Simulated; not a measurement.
## BaS (model cell, started as NiAs type): phonon inputs changed

Aim: a phonon run on BaS (model cell, started as NiAs type) at the usual settings, then tests of other inputs against it.

Program: an electronic-structure code. Level of theory: DFT PBEsol, scalar-relativistic, plane waves, PAW; PAW set soft_1. Results are calculated unless marked as measured.

The structure was built from a prototype and need not be the compound's stable phase.

## (1) The starting structure

The structure is hexagonal, space group P6_3/mmc (No. 194). Conventional cell: a = 4.376 Å, b = 4.376 Å, c = 7.684 Å, α = 90.00°, β = 90.00°, γ = 120.00°. Ba has 6 S at 3.17 Å nearest. S has 6 Ba at 3.17 Å nearest. Farther neighbours and most contacts between anions are not listed.

## (2) Linear response at the zone centre

The cell comes from relaxations at this level that are not shown. The zone centre comes first: it holds the modes that light can see, as far as symmetry allows. The response to a homogeneous field gives the Born charges and the dielectric tensor, and its change with displacement the Raman tensors.

input.yaml

```yaml
crystal:
  lattice:
    - [4.3758741501, 0.0, 0.0]
    - [-2.187937075, 3.7896181777, 0.0]
    - [0.0, 0.0, 7.6838782313]
  atoms:
    - { symbol: Ba, position: [0.0, 0.0, 0.0] }
    - { symbol: Ba, position: [0.0, 0.0, 0.5] }
    - { symbol: S, position: [0.3333333333, 0.6666666667, 0.25] }
    - { symbol: S, position: [0.6666666667, 0.3333333333, 0.75] }
kpoints:
  mp_grid: { grid: [6, 6, 4] }
hamiltonian:
  xc: pbesol
  pseudopotentials: { kind: paw, paw: { folder: soft_1 }, xc_functional: pbe }
scf:
  occupations: { method: fixed }
output:
  eigenvalues: true
phonons:
  method: dfpt
  dielectric: true
  rigid_motions: translations
  raman: true
```

Command:

```
$ dft run input.yaml --threads 4 --pin off --max-ram 10240MiB --backend cpu --events-out ev --progress --plain --runs-dir out
```

Numbers of over 12 decimals in the logs are rounded to 6 here.

The log of the run:

```text
Engine: dft, aarch64-unknown-linux-gnu
Pseudopotentials: kind: paw
Pseudopotential: Ba, paw, valence charge 10, recommended cutoff 420 eV (normal), soft_1/Ba.paw
Pseudopotential: S, paw, valence charge 6, recommended cutoff 420 eV (normal), soft_1/S.paw
Functional definition: PBEsol
  exchange = pbesol_x
  correlation = pbesol_c
Crystal: 4 atoms, lattice volume = 127.421 Å³
Basis set: ecut = 420 eV, 2527 PW (Γ), exchange–correlation on 60×60×108 points (8 copies of the dense FFT grid, shifted against one another)
Bands: 20, of which v1, the nominal top of the filled ones, is band 16 counted from 1 (15 counted from 0)
Symmetry: 24 space group operations
k-points: 47 of 144 (irreducible under 2 space group operations, time reversal used)
Non-local potential: Ba, projectors of the file, l = 0: 3, l = 1: 2, l = 2: 2, l = 3: 2
Non-local potential: S, projectors of the file, l = 0: 2, l = 1: 2, l = 2: 1
PAW form: soft (Blöchl's): semilocal exchange-correlation on the pseudo side does not see the compensation charge
PAW frozen core: Ba, regenerated for the run's functional, and the local potential with it (the file was generated under x = pbe(κ = 0.804, μ = 0.219515), c = pbe(β = 0.066725))
PAW frozen core: S, regenerated for the run's functional, and the local potential with it (the file was generated under x = pbe(κ = 0.804, μ = 0.219515), c = pbe(β = 0.066725))
PAW one-centre angular grid: Ba, 194 points (default); XC on 64 Gauss nodes
PAW one-centre angular grid: S, 110 points (default); XC on 64 Gauss nodes
Initial density: superposition of atomic densities (chi_scale 0.1, normalization cell, long waves kept (reshape's long-wave potential 0.00 eV rms))
Initial wavefunctions: pseudopotential atomic-orbital guess
Functional: x = pbesol(κ = 0.804, μ = 0.123457), c = pbesol(β = 0.046)
SCF iter   1: F=—  HF=-13503.813276 eV  |F-HF|=—  |Δ(HF+E_count)|=         —  Δρ=2.33e-2  dr2=1.19e0  ethr=3.10e-3  ⟨swp⟩=5.0  Hψ=4323  notcnv=0  defer=73
preconditioner: auto → Resta (q_TF=auto, 2.167 Å⁻¹)  ε∞=3.6  [insulator: Δε(μ)=1.721 eV  Ē_g=10.853 eV  n_scr=22 (ndim 8)  ℏωp=17.4 eV  f_vac=0.000  ε∞_Penn≈3.6]
SCF iter   2: F=—  HF=-13503.531310 eV  |F-HF|=—  |Δ(HF+E_count)|=   2.82e-1  Δρ=1.14e-2  dr2=3.08e-1  ethr=3.10e-3  ⟨swp⟩=3.1  Hψ=1905  notcnv=0  defer=87
SCF iter   3: F=—  HF=-13503.476958 eV  |F-HF|=—  |Δ(HF+E_count)|=   5.44e-2  Δρ=3.80e-3  dr2=3.10e-2  ethr=9.62e-4  ⟨swp⟩=3.0  Hψ=1790  notcnv=0  defer=88
SCF iter   4: F=—  HF=-13503.484090 eV  |F-HF|=—  |Δ(HF+E_count)|=   7.13e-3  Δρ=7.65e-4  dr2=1.23e-3  ethr=9.68e-5  ⟨swp⟩=2.1  Hψ=1352  notcnv=0  defer=91
SCF iter   5: F=—  HF=-13503.485166 eV  |F-HF|=—  |Δ(HF+E_count)|=   1.08e-3  Δρ=1.52e-4  dr2=3.46e-5  ethr=3.84e-6  ⟨swp⟩=2.6  Hψ=1578  notcnv=0  defer=93
SCF iter   6: F=—  HF=-13503.485228 eV  |F-HF|=—  |Δ(HF+E_count)|=   6.21e-5  Δρ=2.74e-5  dr2=1.32e-6  ethr=1.08e-7  ⟨swp⟩=2.0  Hψ=1622  notcnv=0  defer=93
SCF iter   7: F=—  HF=-13503.485230 eV  |F-HF|=—  |Δ(HF+E_count)|=   1.62e-6  Δρ=3.99e-6  dr2=2.34e-8  ethr=4.14e-9  ⟨swp⟩=2.2  Hψ=1545  notcnv=0  defer=72
SCF iter   8: F=—  HF=-13503.485230 eV  |F-HF|=—  |Δ(HF+E_count)|=   2.04e-8  Δρ=5.57e-7  dr2=6.67e-10  ethr=7.32e-11  ⟨swp⟩=2.4  Hψ=1626  notcnv=0  defer=72
SCF iter   9: F=-13503.485230 eV  HF=-13503.485230 eV  |F-HF|=2.00e-11  |Δ(HF+E_count)|=  5.55e-10  Δρ=1.09e-7  dr2=2.16e-11  ethr=1.00e-12  ⟨swp⟩=11.1  Hψ=7137  notcnv=0
SCF 1 converged in 9 iterations: F = -13503.485230 eV  dr2 = 2.16e-11
  greatest PAW one-centre occupation: 0.956 electrons in one spin orbital (limit 2), on the Ba atom at site 1 (counted from 0), in its partial waves of l = 0
DFPT response loops at Γ: preconditioner auto → Resta (q_TF=auto, 2.167 Å⁻¹)  ε∞=5.2 (no band partly filled); β = 1.00, the filter's whole step (`scf.mixing.beta` (0.50) is not read by the response loops at its default; to damp them type it under 1.00, their step now; it binds the ground state too); Broyden in place of MSR1
── the response to a field inside a basis, on 10×10×6 k-points: an SCF that follows is theirs, and a resumed run solves both again ──
Bands: 17, of which v1, the nominal top of the filled ones, is band 16 counted from 1 (15 counted from 0)
k-points: 90 of 600 (irreducible under 8 space group operations)
Initial density: handed on by an earlier stage of this run
Initial wavefunctions: pseudopotential atomic-orbital guess (no wavefunctions were taken with the density)
Eigensolver: Dense (90 Hₖ)
SCF iter   1: F=—  HF=-13503.479378 eV  |F-HF|=—  |Δ(HF+E_count)|=         —  Δρ=5.96e-5  dr2=1.02e-6  ethr=1.00e-1
preconditioner: auto → Resta (q_TF=auto, 2.167 Å⁻¹)  ε∞=4.2  [insulator: Δε(μ)=2.358 eV  Ē_g=9.774 eV  n_scr=22 (ndim 8)  ℏωp=17.4 eV  f_vac=0.000  ε∞_Penn≈4.2]
SCF iter   2: F=—  HF=-13503.479380 eV  |F-HF|=—  |Δ(HF+E_count)|=   1.77e-6  Δρ=3.21e-5  dr2=2.88e-7  ethr=3.17e-9
SCF iter   3: F=—  HF=-13503.479381 eV  |F-HF|=—  |Δ(HF+E_count)|=   7.16e-7  Δρ=2.01e-6  dr2=9.23e-9  ethr=9.00e-10
SCF iter   4: F=—  HF=-13503.479381 eV  |F-HF|=—  |Δ(HF+E_count)|=   2.35e-9  Δρ=1.00e-6  dr2=8.90e-10  ethr=2.88e-11
SCF iter   5: F=-13503.479381 eV  HF=-13503.479381 eV  |F-HF|=3.64e-12  |Δ(HF+E_count)|=   1.25e-9  Δρ=7.80e-8  dr2=9.78e-12  ethr=2.78e-12
SCF 1 converged in 5 iterations: F = -13503.479381 eV  dr2 = 9.78e-12
DFPT response loops at Γ: preconditioner auto → Resta (q_TF=auto, 2.167 Å⁻¹)  ε∞=5.0 (no band partly filled); β = 1.00, the filter's whole step (`scf.mixing.beta` (0.50) is not read by the response loops at its default; to damp them type it under 1.00, their step now; it binds the ground state too); Broyden in place of MSR1
DFPT response loops at Γ: mixed as the last ones told, above
SCF converged after 9 iterations
Free energy (F): -13503.485230 eV
Harris-Foulkes:  -13503.485230 eV  (|F-HF|=2.00e-11)
Internal energy: -13503.485230 eV  (E = F + TS)
E sigma→0 (E₀):  -13503.485230 eV
Fermi energy:    6.003389 eV
--- Per-component energies (eV) ---
  E_band       = -99.096376
  E_kinetic    = 531.521973
  E_local      = -867.106960  (includes V_loc(G=0)·N_el)
  E_nonlocal   = 257.900540
  E_hartree    = 253.769503
  E_xc         = -570.897493
  E_vxc        = -423.824163  (∫ρ·V_xc dr)
  E_paw        = -11405.064403  (= ΣΔE_a)
  E_vpaw       = -105.126792  (= ΣTr[D̂ρ^β])
  E_aug_tail   = -0.000005  (compensation charges beyond the density's cutoff)
  E_ewald      = -1704.035157
  E_core_change = 0.426774  (= ΣΔE_core)
  E_smearing   = -0.000000  (= −TS)
  E_closure    = 0.000000  (closes the sum)
  Σ components = -13503.485230   (vs F -13503.485230, Δ=0.00e0)
--- Band table (eV; the first three rows and the last of 47) ---
  k-point 0: bands = [... 12 lower, 5.0407, 5.8522, 6.0034, 6.0034, 8.2769, 9.6652, 10.1046, 10.1046]
  k-point 1: bands = [... 12 lower, 5.1568, 5.4621, 5.8272, 5.8272, 8.7463, 10.1582, 10.3004, 10.3004]
  k-point 2: bands = [... 12 lower, 5.4640, 5.4640, 5.4640, 5.4640, 9.8820, 9.8820, 10.7546, 10.7546]
  k-point 46: bands = [... 12 lower, 4.9802, 5.1575, 5.4827, 5.7451, 9.1541, 10.1251, 10.5568, 11.5458]
--- Phonons (Γ-DFPT): 4 representative perturbations + reference, on 47 of 144 k-points (Σ response iterations 12) ---
  k mesh reduced under 2 symmetry operations, with k and −k counted as one. Each operation leaves every solved perturbation unchanged. A smaller set is not considered because the run solves the response to a homogeneous field
  ASR residual: 3.447e-5 → 0.000e0 eV/Å²; symmetrization residual: 2.735e-6 eV/Å²
  ASR residual per site (eV/Å²): 3.45e-5 3.45e-5 3.07e-5 3.07e-5
  Γ frequencies (cm⁻¹): 0.00 0.00 0.00 48.82 48.82 137.26 137.48 137.48 147.43 158.67 158.67 230.99
  ε∞ (high-frequency dielectric tensor):
        4.961463    -0.000000     0.000000
       -0.000000     4.961463     0.000000
        0.000000     0.000000     5.122731
  ε⁰ (static dielectric tensor: ions relaxed, cell fixed):
       15.630345    -0.000000     0.000000
       -0.000000    15.630345    -0.000000
        0.000000    -0.000000    15.654744
  ε⁰ − ε∞ (ionic part):
       10.668883    -0.000000     0.000000
       -0.000000    10.668883    -0.000000
        0.000000    -0.000000    10.532013
  softest optical mode at Γ: 48.82 cm⁻¹; the repairs (sum rule, projections) moved no ω² at Γ by more than (0.73 cm⁻¹)²
  Born effective charges Z* (e; rows j = field, columns β = displacement):
    site 0:
         2.60497   -0.00000    0.00000
        -0.00000    2.60497    0.00000
         0.00000    0.00000    2.77564
    site 1:
         2.60497   -0.00000   -0.00000
        -0.00000    2.60497   -0.00000
        -0.00000   -0.00000    2.77564
    site 2:
        -2.60497    0.00000   -0.00000
         0.00000   -2.60497    0.00000
         0.00000    0.00000   -2.77564
    site 3:
        -2.60497    0.00000   -0.00000
         0.00000   -2.60497    0.00000
         0.00000    0.00000   -2.77564
  Z* charge neutrality: 2.907e-3 e pre-enforcement
  solved inside a basis spanned on kpoints, on 10×10×6 k-points: ε∞ is read to err by 1.6e-2, Z* by 1.2e-2 e (field_mesh: kpoints solves on kpoints); Z* is corrected for what the basis lacks
  Raman tensors (in the event stream and the table raman_tensors.tsv): an entry may err by 3.6e-3 Å², one of the second-order susceptibility by 2.2e-20 pm/V (basis, points and sum rule); their sum over the sites missed zero by 8.882e-16 Å² ahead of its enforcement
  optical modes at Γ without the LO–TO term, one row a degenerate level:
      ω (cm⁻¹)  modes    IR ((D/Å)²/amu)  static Raman (Å⁴/amu)  depolarisation
         48.82      2             0.0000                 0.0000               —
        137.26      1             0.0000                 0.0000               —
        137.48      2            24.0929                 0.0000               —
        147.43      1            13.6767                 0.0000               —
        158.67      2             0.0000                55.5389           0.750
        230.99      1             0.0000                 0.0000               —
  optical modes at Γ + LO–TO along q̂ = [1.0000, 0.0000, 0.0000]:
      ω (cm⁻¹)  modes    IR ((D/Å)²/amu)  static Raman (Å⁴/amu)  depolarisation
         48.82      2             0.0000                 0.0000               —
        137.26      1             0.0000                 0.0000               —
        137.48      1            12.0465                 0.0000               —
        147.43      1            13.6767                 0.0000               —
        158.67      2             0.0000                55.5389           0.750
        230.99      1             0.0000                 0.0000               —
        244.01      1            12.0465                 0.0000               —
  optical modes at Γ + LO–TO along q̂ = [0.0000, 1.0000, 0.0000]:
      ω (cm⁻¹)  modes    IR ((D/Å)²/amu)  static Raman (Å⁴/amu)  depolarisation
         48.82      2             0.0000                 0.0000               —
        137.26      1             0.0000                 0.0000               —
        137.48      1            12.0465                 0.0000               —
        147.43      1            13.6767                 0.0000               —
        158.67      2             0.0000                55.5389           0.750
        230.99      1             0.0000                 0.0000               —
        244.01      1            12.0465                 0.0000               —
  optical modes at Γ + LO–TO along q̂ = [0.0000, 0.0000, 1.0000]:
      ω (cm⁻¹)  modes    IR ((D/Å)²/amu)  static Raman (Å⁴/amu)  depolarisation
         48.82      2             0.0000                 0.0000               —
        137.26      1             0.0000                 0.0000               —
        137.48      2            24.0929                 0.0000               —
        158.67      2             0.0000                55.5389           0.750
        230.99      1             0.0000                 0.0000               —
        257.73      1            13.6767                 0.0000               —
```

Elapsed: 4.8 min, on 4 threads of Arm Neoverse V2, shared host; peak memory 1.9 GiB.

In the SCF lines HF is the Harris–Foulkes energy and dr2 the Hartree energy of the density residual, in eV; the loop may stop once dr2 is under the threshold and the program's other checks hold. Hψ counts applications of the Hamiltonian.

Numbers from this step:

* gap on the k-mesh: 2.262 eV
* volume per atom: 31.86 Å³
* sum-rule residual before enforcement: 3.45e-5 eV/Å²
* miss of the charge sum rule: 0.002907 e
* estimated error of the dielectric tensor: 0.01635
* estimated error of the Born charges: 0.01240 e
* point group: 6/mmm
* highest optical mode at the zone centre (no LO-TO term): 231.0 cm⁻¹
* lowest optical zone-centre mode: 48.82 cm⁻¹
* mean high-frequency dielectric constant: 5.015
* largest Born charge (third of the trace): 2.662 e
* mean static dielectric constant: 15.64
* top of the zone-centre spectrum with the field: 257.7 cm⁻¹

Without the LO-TO term. Patterns of degenerate modes are one choice out of their space. The modes at Γ (shares of kinetic energy by element, %):

```tsv
mode	frequency (cm⁻¹)	symmetry	Ba %	S %
1	0.0	acoustic	81	19
2	0.0	acoustic	81	19
3	0.0	acoustic	81	19
4	48.8	E2u	100	0
5	48.8	E2u	100	0
6	137.3	B2u	100	0
7	137.5	E1u	19	81
8	137.5	E1u	19	81
9	147.4	A2u	19	81
10	158.7	E2g	0	100
11	158.7	E2g	0	100
12	231.0	B1g	0	100
```

Displacements in mode 4 (48.8 cm⁻¹), the largest set to 1:
```
Ba1  0.00 -1.00  0.00
Ba2  0.00  1.00  0.00
S3   0.00  0.00  0.00
S4   0.00  0.00  0.00
```

Displacements in mode 8 (137.5 cm⁻¹), the largest set to 1:
```
Ba1  0.00 -0.23  0.00
Ba2  0.00 -0.23  0.00
S3   0.00  1.00  0.00
S4   0.00  1.00  0.00
```

Before it was imposed, the acoustic sum rule was missed by 3.4e-5 eV/Å² and the charge sum rule by 0.0029 e. Small misses are needed for a sound result but don't prove that mesh and cutoff are converged. The lowest optical mode is real, 48.8 cm⁻¹.

(Continued in part 2 of 3.)

[Logs are printed without paths, hosts, clocks, repeated set-up lines and the standing remarks that a program may print on its own settings, such as how far it seeks lower states.]

[Hosts, paths, dates, database ids (printed as entryN), source tags and the programs' standing remarks are cut or masked in the printed files.]
